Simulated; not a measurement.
# Lattice dynamics of NaF(001) slab, 2 layers

How does NaF(001) slab, 2 layers vibrate, and is this structure a minimum?

Main program and level: unnamed code; DFT PBEsol, scalar-relativistic, plane waves, PAW.

### Step 1. The structure

The cell holds 4 atoms: 2 F and 2 Na. Its edges and angles: a = 3.274 Å, b = 3.274 Å, c = 15.315 Å, α = 90.0°, β = 90.0°, γ = 90.0°. Vacuum lies along c.

### Step 2. Bringing the structure to rest

Harmonic phonons are second derivatives at a point where the forces vanish, and they are wanted at zero stress, so atoms and cell are relaxed first.

The program solves this slab on a cell height of its own, 28.4 Å, in place of the one typed.

Input file input.yaml:

```yaml
crystal:
  lattice:
    - [2.315, 2.315, 0.0]
    - [-2.315, 2.315, 0.0]
    - [0.0, 0.0, 15.315]
  atoms:
    - { symbol: F, position: [0.5, 0.5, 0.424421] }
    - { symbol: F, position: [0.0, 0.0, 0.575579] }
    - { symbol: Na, position: [0.0, 0.0, 0.424421] }
    - { symbol: Na, position: [0.5, 0.5, 0.575579] }
  periodic: [true, true, false]
kpoints:
  mp_grid: { grid: [6, 6, 1] }
hamiltonian:
  xc: pbesol
scf:
  occupations: { method: gaussian, width: 0.02 }
output:
  forces: true
  stress: true
  eigenvalues: true
  write_density: true
  write_potential: true
  elf: true
  volumetric_format: npy
relax:
  adjacent_minimum: "off"
  f_tol: 0.005
  max_steps: 80
  cell: { stress_2d_tol: 0.02 }
```

Started as:

```bash
> dft run input.yaml --threads 8 --pin off --max-ram 14336MiB --backend cpu --events-out ev --progress --plain --runs-dir out
```

Numbers of over 12 decimals in the logs are rounded to 6 here.

Output:

```text
Warning: crystal.periodic: the lattice vector that does not repeat stood 0.000° off the slab's normal, 15.315 Å along it as the deck builds it. The run solves the slab on a vector along the normal, 28.430 Å long, with every atom where it was (on the deck's vector they left 13.00 Å outside them, and the widest stretch free of ions among them is 2.31 Å). A fractional position that the run reports is one of the run's ce [...]
crystal.periodic: the lattice vector that does not repeat stood 0.000° off the slab's normal, 15.315 Å along it as the deck builds it. The run solves the slab on a vector along the normal, 28.430 Å long, with every atom where it was (on the deck's vector they left 13.00 Å outside them, and the widest stretch free of ions among them is 2.31 Å). A fractional position that the run reports is one of the run's cell, which [...]
Engine: dft, aarch64-unknown-linux-gnu
Pseudopotentials: kind: paw
Pseudopotential: F, paw, valence charge 7, recommended cutoff 420 eV (normal), F.paw
Pseudopotential: Na, paw, valence charge 9, recommended cutoff 420 eV (normal), Na.paw
Functional definition: PBEsol
  exchange = pbesol_x
  correlation = pbesol_c
Crystal: 4 atoms, lattice volume = 304.725 Å³
Basis set: ecut = 420 eV, 6031 PW (Γ), exchange–correlation on 48×48×384 points (8 copies of the dense FFT grid, shifted against one another)
Bands: 20, of which v1, the nominal top of the filled ones, is band 16 counted from 1 (15 counted from 0)
Symmetry: 16 space group operations
Space group: P4/nmm (ITA 129), of the structure as read, at distance tolerance 6.7e-5 Å
k-points: 10 of 36
Non-local potential: F, projectors of the file, l = 0: 2, l = 1: 2, l = 2: 1
Non-local potential: Na, projectors of the file, l = 0: 3, l = 1: 2, l = 2: 1
PAW form: soft (Blöchl's): semilocal exchange-correlation on the pseudo side does not see the compensation charge
PAW frozen core: F, regenerated for the run's functional, and the local potential with it (the file was generated under x = pbe(κ = 0.804, μ = 0.219515), c = pbe(β = 0.066725))
PAW frozen core: Na, regenerated for the run's functional, and the local potential with it (the file was generated under x = pbe(κ = 0.804, μ = 0.219515), c = pbe(β = 0.066725))
PAW one-centre angular grid: F, 110 points (default); XC on 64 Gauss nodes
PAW one-centre angular grid: Na, 110 points (default); XC on 64 Gauss nodes
Initial density: superposition of atomic densities (neutral atoms: chi_scale 0, normalization atom), corrected by the library's trained network
Initial wavefunctions: pseudopotential atomic-orbital guess
Functional: x = pbesol(κ = 0.804, μ = 0.123457), c = pbesol(β = 0.046)
SCF iter   1: F=—  HF=-4557.460409 eV  |F-HF|=—  |Δ(HF+E_count)|=         —  Δρ=4.53e-3  dr2=3.79e-2  ethr=1.77e-3  ⟨swp⟩=7.2  Hψ=1054  notcnv=0
preconditioner: auto → none  [insulator: Δε(μ)=5.487 eV  Ē_g=19.687 eV  σ=0.020 eV  W_gap=1.00  n_scr=16 (ndim 8)  ℏωp=11.3 eV  f_vac=0.808  D(μ)=0.00/eV (n_scr^D=0)  ε∞_Penn≈1.3]
SCF iter   2: F=—  HF=-4557.451214 eV  |F-HF|=—  |Δ(HF+E_count)|=   9.20e-3  Δρ=2.33e-3  dr2=1.01e-2  ethr=1.19e-4  ⟨swp⟩=3.3  Hψ=461  notcnv=0
SCF iter   3: F=—  HF=-4557.448474 eV  |F-HF|=—  |Δ(HF+E_count)|=   2.74e-3  Δρ=2.89e-4  dr2=1.67e-4  ethr=3.15e-5  ⟨swp⟩=2.3  Hψ=323  notcnv=0
SCF iter   4: F=—  HF=-4557.448639 eV  |F-HF|=—  |Δ(HF+E_count)|=   1.66e-4  Δρ=9.43e-5  dr2=1.51e-5  ethr=5.21e-7  ⟨swp⟩=3.1  Hψ=446  notcnv=0
SCF iter   5: F=—  HF=-4557.448787 eV  |F-HF|=—  |Δ(HF+E_count)|=   1.48e-4  Δρ=5.11e-5  dr2=4.86e-6  ethr=4.73e-8  ⟨swp⟩=3.3  Hψ=416  notcnv=0
SCF iter   6: F=—  HF=-4557.448791 eV  |F-HF|=—  |Δ(HF+E_count)|=   4.27e-6  Δρ=1.95e-5  dr2=7.03e-7  ethr=1.52e-8  ⟨swp⟩=2.0  Hψ=300  notcnv=0
iter 7 did not close the SCF: its close was put off until two iterations running show no level that it waits for move by more than its bar (scf_convergence_deferred on its scf_iter line)
SCF iter   7: F=-4557.448792 eV  HF=-4557.448792 eV  |F-HF|=1.63e-8  |Δ(HF+E_count)|=   4.78e-7  Δρ=4.90e-6  dr2=4.37e-8  ethr=3.13e-10  ⟨swp⟩=12.6  Hψ=1726  notcnv=0
iter 8 did not close the SCF: its close was put off until two iterations running show no level that it waits for move by more than its bar (scf_convergence_deferred on its scf_iter line)
SCF iter   8: F=-4557.448792 eV  HF=-4557.448792 eV  |F-HF|=6.22e-10  |Δ(HF+E_count)|=   1.03e-8  Δρ=7.23e-7  dr2=9.60e-10  ethr=1.37e-10  ⟨swp⟩=8.3  Hψ=1368  notcnv=0
SCF iter   9: F=-4557.448792 eV  HF=-4557.448792 eV  |F-HF|=1.09e-11  |Δ(HF+E_count)|=  1.64e-11  Δρ=5.54e-8  dr2=6.14e-12  ethr=3.00e-12  ⟨swp⟩=5.0  Hψ=1035  notcnv=0
SCF 1 converged in 9 iterations: F = -4557.448792 eV  dr2 = 6.14e-12
  greatest PAW one-centre occupation: 0.999 electrons in one spin orbital (limit 2), on the Na atom at site 3 (counted from 0), in its partial waves of l = 0
relax step   1: F+E_penalty+E_count = -4557.44879174 eV  Δ(F+E_penalty+E_count) = +0.000e0 eV  max|allowed force component| = 9.642e-2 eV/Å  Δτ_max = 0.0000 Å  P = -1.678 N/m  Ω = 304.725 Å³  fix = [c, alpha, beta]  reactions: c +0.000 N/m  (9 SCF iters, dr2 threshold 1.00e-7 eV, accepted)
Crystal: 4 atoms, lattice volume = 300.444 Å³
Basis set: ecut = 420 eV, 5927 PW (Γ), exchange–correlation on 48×48×384 points (8 copies of the dense FFT grid, shifted against one another)
Initial density: handed on by an earlier stage of this run
Initial wavefunctions: those handed on with the density
iter 1 solved again at ethr=6.75e-6 eV; its pass at ethr=3.10e-3 eV (dr2=2.16e-3 eV) is discarded
SCF iter   1: F=—  HF=-4557.467219 eV  |F-HF|=—  |Δ(HF+E_count)|=         —  Δρ=5.98e-4  dr2=2.21e-3  ethr=6.75e-6  ⟨swp⟩=2.4  Hψ=1249  notcnv=0
preconditioner: auto → none  [insulator: Δε(μ)=5.747 eV  Ē_g=19.996 eV  σ=0.020 eV  W_gap=1.00  n_scr=16 (ndim 8)  ℏωp=11.3 eV  f_vac=0.810  D(μ)=0.00/eV (n_scr^D=0)  ε∞_Penn≈1.3]
SCF iter   2: F=—  HF=-4557.466542 eV  |F-HF|=—  |Δ(HF+E_count)|=   6.77e-4  Δρ=3.29e-4  dr2=1.96e-4  ethr=6.75e-6  ⟨swp⟩=2.4  Hψ=316  notcnv=0
SCF iter   3: F=—  HF=-4557.466539 eV  |F-HF|=—  |Δ(HF+E_count)|=   2.87e-6  Δρ=1.29e-4  dr2=4.39e-5  ethr=6.13e-7  ⟨swp⟩=2.5  Hψ=346  notcnv=0
SCF iter   4: F=—  HF=-4557.466538 eV  |F-HF|=—  |Δ(HF+E_count)|=   5.48e-7  Δρ=4.78e-5  dr2=3.58e-6  ethr=1.37e-7  ⟨swp⟩=2.0  Hψ=306  notcnv=0
iter 5 did not close the SCF: its close was put off until two iterations running show no level that it waits for move by more than its bar (scf_convergence_deferred on its scf_iter line)
[...]
SCF iter   3: F=—  HF=-4557.484729 eV  |F-HF|=—  |Δ(HF+E_count)|=   3.31e-4  Δρ=1.88e-4  dr2=1.55e-4  ethr=4.37e-6  ⟨swp⟩=2.0  Hψ=291  notcnv=0
SCF iter   4: F=—  HF=-4557.484722 eV  |F-HF|=—  |Δ(HF+E_count)|=   6.71e-6  Δρ=3.51e-5  dr2=3.14e-6  ethr=4.84e-7  ⟨swp⟩=2.3  Hψ=297  notcnv=0
iter 5 did not close the SCF: its close was put off until two iterations running show no level that it waits for move by more than its bar (scf_convergence_deferred on its scf_iter line)
SCF iter   5: F=-4557.484723 eV  HF=-4557.484723 eV  |F-HF|=6.35e-8  |Δ(HF+E_count)|=   7.16e-7  Δρ=6.66e-6  dr2=6.02e-8  ethr=1.25e-9  ⟨swp⟩=15.5  Hψ=1827  notcnv=0
SCF iter   6: F=-4557.484723 eV  HF=-4557.484723 eV  |F-HF|=2.14e-9  |Δ(HF+E_count)|=   7.29e-8  Δρ=1.26e-6  dr2=1.87e-9  ethr=1.88e-10  ⟨swp⟩=6.6  Hψ=1329  notcnv=0
SCF 3 converged in 6 iterations: F = -4557.484723 eV  dr2 = 1.87e-9
relax step   3: F+E_penalty+E_count = -4557.48472306 eV  Δ(F+E_penalty+E_count) = -1.818e-2 eV  max|allowed force component| = 2.243e-2 eV/Å  Δτ_max = 0.0059 Å  P = +0.023 N/m  Ω = 290.723 Å³  energy of the carried Pulay correction = +7.397e-3 eV  fix = [c, alpha, beta]  reactions: c +0.000 N/m  (6 SCF iters, dr2 threshold 4.00e-7 eV, accepted)
[...]
relax step   4: F+E_penalty+E_count = -4557.48480978 eV  Δ(F+E_penalty+E_count) = -8.673e-5 eV  max|allowed force component| = 1.260e-2 eV/Å  Δτ_max = 0.0084 Å  P = -0.006 N/m  Ω = 290.681 Å³  energy of the carried Pulay correction = +7.420e-3 eV  fix = [c, alpha, beta]  reactions: c +0.000 N/m  (6 SCF iters, dr2 threshold 3.14e-8 eV, accepted)
[...]
relax step   5: F+E_penalty+E_count = -4557.48483965 eV  Δ(F+E_penalty+E_count) = -2.987e-5 eV  max|allowed force component| = 7.904e-4 eV/Å  Δτ_max = 0.0038 Å  P = +0.001 N/m  Ω = 290.743 Å³  energy of the carried Pulay correction = +7.386e-3 eV  fix = [c, alpha, beta]  reactions: c +0.000 N/m  (6 SCF iters, dr2 threshold 9.93e-9 eV, accepted)
[...]
relax step   6: F+E_penalty+E_count = -4557.47947918 eV  Δ(F+E_penalty+E_count) = +5.360e-3 eV  max|allowed force component| = 6.883e-4 eV/Å  Δτ_max = 0.0000 Å  P = -0.132 N/m  Ω = 290.743 Å³  fix = [c, alpha, beta]  reactions: c +0.000 N/m  stress off target by 1.32e-1 N/m on what of the cell is left free  SCF on the basis re-selected at this cell (its energy is not comparable with the rows above)  (8 SCF iters)
[...]
relax step   7: F+E_penalty+E_count = -4557.48018637 eV  Δ(F+E_penalty+E_count) = -7.072e-4 eV  max|allowed force component| = 2.564e-4 eV/Å  Δτ_max = 0.0010 Å  P = +0.013 N/m  Ω = 289.692 Å³  energy of the carried Pulay correction = +5.698e-4 eV  fix = [c, alpha, beta]  reactions: c +0.000 N/m  (6 SCF iters, dr2 threshold 2.88e-8 eV, accepted)
iter 1 solved again at ethr=2.18e-8 eV; its pass at ethr=3.10e-3 eV (dr2=6.97e-6 eV) is discarded
SCF iter   1: F=—  HF=-4557.479576 eV  |F-HF|=—  |Δ(HF+E_count)|=         —  Δρ=1.47e-5  dr2=8.19e-8  ethr=2.18e-8  ⟨swp⟩=5.7  Hψ=1901  notcnv=0
preconditioner: auto → none  [insulator: Δε(μ)=5.768 eV  Ē_g=20.075 eV  σ=0.020 eV  W_gap=1.00  n_scr=16 (ndim 8)  ℏωp=11.5 eV  f_vac=0.809  D(μ)=0.00/eV (n_scr^D=0)  ε∞_Penn≈1.3]
SCF iter   2: F=—  HF=-4557.479617 eV  |F-HF|=—  |Δ(HF+E_count)|=   4.10e-5  Δρ=7.11e-6  dr2=1.93e-8  ethr=2.56e-10  ⟨swp⟩=2.9  Hψ=409  notcnv=0
SCF iter   3: F=—  HF=-4557.479617 eV  |F-HF|=—  |Δ(HF+E_count)|=   3.55e-8  Δρ=2.29e-6  dr2=8.23e-9  ethr=6.03e-11  ⟨swp⟩=2.1  Hψ=361  notcnv=0
SCF iter   4: F=—  HF=-4557.479617 eV  |F-HF|=—  |Δ(HF+E_count)|=   2.48e-9  Δρ=7.64e-7  dr2=6.30e-10  ethr=2.57e-11  ⟨swp⟩=2.3  Hψ=359  notcnv=0
SCF iter   5: F=—  HF=-4557.479617 eV  |F-HF|=—  |Δ(HF+E_count)|=  1.51e-10  Δρ=4.40e-7  dr2=2.68e-10  ethr=1.97e-12  ⟨swp⟩=3.0  Hψ=383  notcnv=0
SCF iter   6: F=-4557.479617 eV  HF=-4557.479617 eV  |F-HF|=9.09e-13  |Δ(HF+E_count)|=  1.01e-10  Δρ=6.86e-8  dr2=4.04e-12  ethr=1.00e-12  ⟨swp⟩=5.6  Hψ=1131  notcnv=0
SCF 8 converged in 6 iterations: F = -4557.479617 eV  dr2 = 4.04e-12
relax step   8: F+E_penalty+E_count = -4557.47961687 eV  Δ(F+E_penalty+E_count) = +5.695e-4 eV  max|allowed force component| = 2.468e-4 eV/Å  Δτ_max = 0.0000 Å  P = +0.005 N/m  Ω = 289.692 Å³  fix = [c, alpha, beta]  reactions: c +0.000 N/m  stress off target by 5.10e-3 N/m on what of the cell is left free  SCF on the basis re-selected at this cell (its energy is not comparable with the rows above)  (6 SCF iters)
basis re-selected at this cell: Δ(F+E_penalty+E_count) = +5.695e-4 eV, ΔP = -0.008 N/m vs the last step (what re-selecting the basis moved, of the pressure what is left beyond the Pulay correction that the steps carried, after the strain that the cell walked since its last selection, with what the two solves' SCF thresholds leave and, on support functions, any second-order correction that the steps lacked; it is no m [...]
WARN: The output density's exchange-correlation potential varies sharply where the density is thin. Do not read a vacuum level from v_tot or v_xc, or from such a field of the output density. On a cell that repeats whose density bears no net charge and no dipole along the vacuum's axis use v_es (v_loc + v_h of the components); under efield.dipole_correction with no amplitude use v_es + v_field, which holds any externa [...]
SCF converged after 6 iterations
Free energy (F): -4557.479617 eV
Harris-Foulkes:  -4557.479617 eV  (|F-HF|=9.09e-13)
Internal energy: -4557.479617 eV  (E = F + TS)
E sigma→0 (E₀):  -4557.479617 eV
Fermi energy:    -3.946232 eV
--- Per-component energies (eV) ---
  E_band       = -716.273652
  E_kinetic    = 656.668301
  E_local      = -55335.845696  (includes V_loc(G=0)·N_el)
  E_nonlocal   = 379.667793
  E_hartree    = 27048.469750
  E_xc         = -235.974745
  E_vxc        = -304.595850  (∫ρ·V_xc dr)
  E_paw        = -894.017475  (= ΣΔE_a)
  E_vpaw       = -209.111724  (= ΣTr[D̂ρ^β])
  E_aug_tail   = 0.003988  (compensation charges beyond the density's cutoff)
  E_ewald      = 23823.354195
  E_core_change = 0.194273  (= ΣΔE_core)
  E_smearing   = -0.000000  (= −TS)
  E_closure    = 0.000000  (closes the sum)
  Σ components = -4557.479617   (vs F -4557.479617, Δ=0.00e0)
--- Forces (eV/Å), atoms counted from 1 ---
  atom   1  F      0.00000000     0.00000000     0.00001478
  atom   2  F      0.00000000     0.00000000    -0.00001478
  atom   3  Na     0.00000000    -0.00000000    -0.00024684
  atom   4  Na     0.00000000    -0.00000000     0.00024684
  max |Σ_I F_I| component: 5.42e-20 eV/Å
--- 2D stress c σ (N/m, compression-positive) ---
        0.005098      -0.000000       0.000000
        0.000000       0.005098       0.000000
        0.000000       0.000000       0.000000
  P = ½ c Tr σ = 0.0051 N/m
--- Band table (eV; the first three rows and the last of 10) ---
  k-point 0: bands = [... 12 lower, -7.0246, -7.0246, -6.8305, -6.8305, -1.0620 (-1.0621°), -0.5785 (-0.5796°), 0.3039, 0.4650]
  k-point 1: bands = [... 12 lower, -7.1192, -7.0271, -6.9920, -6.8590, -0.5533 (-0.5535°), -0.1855 (-0.1865°), 0.7370, 0.8723]
  k-point 2: bands = [... 12 lower, -7.3111, -7.0225, -7.0196, -6.9258, 0.7834 (0.7832°), 0.9697 (0.9690°), 1.9999, 2.0855]
  k-point 9: bands = [... 12 lower, -7.4499, -7.4499, -7.0798, -7.0798, 5.7328, 5.7328, 6.1104, 6.1104]
  ° read free of the cell's end (the report's vacuum.weakly_bound_levels)
--- Relaxed structure (6 steps of the walk, 6 accepted, 2 SCFs on fresh bases) ---
  F+E_penalty+E_count = -4557.47961687 eV   max|allowed force component| = 2.468e-4 eV/Å   (the final SCF, on the basis selected at the relaxed cell)
  cell:  # Å, volume = 289.6921 Å³
    - [2.257174, 2.257174, 0.0]
    - [-2.257174, 2.257174, 0.0]
    - [0.0, 0.0, 28.42996954]
  atoms:
    - { symbol: F, position: [0.5, 0.5, 0.227931] }
    - { symbol: F, position: [0, 0, 0.310761] }
    - { symbol: Na, position: [0, 0, 0.228840] }
    - { symbol: Na, position: [0.5, 0.5, 0.309852] }
```

The job ended after 10 s (8 threads of Arm Neoverse N1, shared host; peak memory 0.65 GiB).

Step by step:

| step | energy less that of the first step (eV) | largest force component (eV/Å) | volume (Å³) |
| --- | --- | --- | --- |
| 1 | 0.0000 | 0.0964 | 304.73 |
| 2 | -0.0177 | 0.0225 | 300.44 |
| 3 | -0.0359 | 0.0224 | 290.72 |
| 4 | -0.0360 | 0.0126 | 290.68 |
| 5 | -0.0360 | 0.0008 | 290.74 |
| 6* | -0.0307 | 0.0007 | 290.74 |
| 7 | -0.0314 | 0.0003 | 289.69 |
| 8* | -0.0308 | 0.0002 | 289.69 |

Relaxation steps marked * repeat the geometry before them on a plane-wave basis chosen anew for their cell, so energy and pressure can jump there.

The run keeps the 16 symmetry operations that it works with, so distortions that break them were not tested.

| cell as run | before | after | change |
| --- | --- | --- | --- |
| a (Å) | 3.274 | 3.192 | -2.5 % |
| b (Å) | 3.274 | 3.192 | -2.5 % |

The atoms that moved most (Å, along periodic axes as changes of fractional coordinates times the final cell, across vacuum about the mean position):

| atom | dx | dy | dz | length |
| --- | --- | --- | --- | --- |
| F1 | 0.000 | 0.000 | -0.020 | 0.020 |
| F2 | 0.000 | 0.000 | 0.020 | 0.020 |
| Na3 | 0.000 | 0.000 | 0.006 | 0.006 |
| Na4 | 0.000 | 0.000 | -0.006 | 0.006 |

Final coordinates:

```xyz
4
Lattice="2.2572 2.2572 0.0000 -2.2572 2.2572 0.0000 0.0000 0.0000 28.4300" Properties=species:S:1:pos:R:3
F     0.0000    2.2572    6.4801
F     0.0000    0.0000    8.8349
Na    0.0000    0.0000    6.5059
Na    0.0000    2.2572    8.8091
```

A gap read on the k-mesh alone can miss the band edges.

This step gave:

```
gap on the k-mesh  : 5.769 eV
direct gap on mesh : 5.769 eV
area per atom      : 2.547 Å²
```

Valence density in the ac plane at fractional y = 0.000, with atoms of F and Na within 0.2 Å of it. It is the smooth field of the valence electrons, not physical close to the nuclei.

Ten steps, logarithmic in the rise over the least value, from '_' (0 e/Å³) to '@' (12 e/Å³), each cell a mean:
```
________________________________
________________________________
________________________________
________________________________
________________________________
________________________________
________________________________
________________________________
________________________________
________________________________
________________________________
________________________________
________________________________
________________________________
________________________________
----::....______________....::--
@@%%##++--::..______..::--++##%%
==--::....______________....::--
@@@@##++::..__________..::++##@@
....__________________________..
________________________________
________________________________
________________________________
________________________________
```
Columns run along a (3.2 Å), rows up along c (28.4 Å). Atoms in or near the plane, at fractional coordinates: F at (0.00, 0.31), Na at (0.00, 0.23).

ELF in the ac plane at fractional y = 0.000, with atoms of F and Na within 0.2 Å of it. It is the smooth field of the valence electrons, not physical close to the nuclei.

Ten even steps from '0' (0.00) to '9' (0.79), each cell a mean:
```
0000000000000000
0000000000000000
0000000000000000
0000000000000000
0000000000000000
0000000000000000
0000000000000000
0000000000000000
0000000000000000
0000000000000000
0000000000000000
0000000000000000
0000000000000000
0000000000000000
0000000000000000
6654320000023456
8899862000268998
4443100000001344
5676200000002676
1110000000000011
0000000000000000
0000000000000000
0000000000000000
0000000000000000
```
Columns run along a (3.2 Å), rows up along c (28.4 Å). Atoms in or near the plane, at fractional coordinates: F at (0.00, 0.31), Na at (0.00, 0.23).

Electrostatic potential energy in the ac plane at fractional y = 0.000, with atoms of F and Na within 0.2 Å of it. With pseudopotentials it is smooth inside the atoms' cores, unlike the true potential.

Ten even steps from '0' (-18 eV) to '9' (0 eV), each cell a mean:
```
9999999999999999
9999999999999999
9999999999999999
9999999999999999
9999999999999999
9999999999999999
9999999999999999
9999999999999999
9999999999999999
9999999999999999
9999999999999999
9999999999999999
9999999999999999
9999999999999999
9999999999999999
8899999999999998
0003999999999300
5678899999998876
0001578999875100
7778899999998877
9999999999999999
9999999999999999
9999999999999999
9999999999999999
```
Columns run along a (3.2 Å; values clipped at the 3rd and 97th percentile), rows up along c (28.4 Å). Atoms in or near the plane, at fractional coordinates: F at (0.00, 0.31), Na at (0.00, 0.23).

[end of part 1 of 3]

[Logs are printed without paths, hosts, clocks, repeated set-up lines and the standing remarks that a program may print on its own settings, such as how far it seeks lower states.]

[Hosts, paths, dates, database ids (printed as entryN), source tags and the programs' standing remarks are cut or masked in the printed files.]
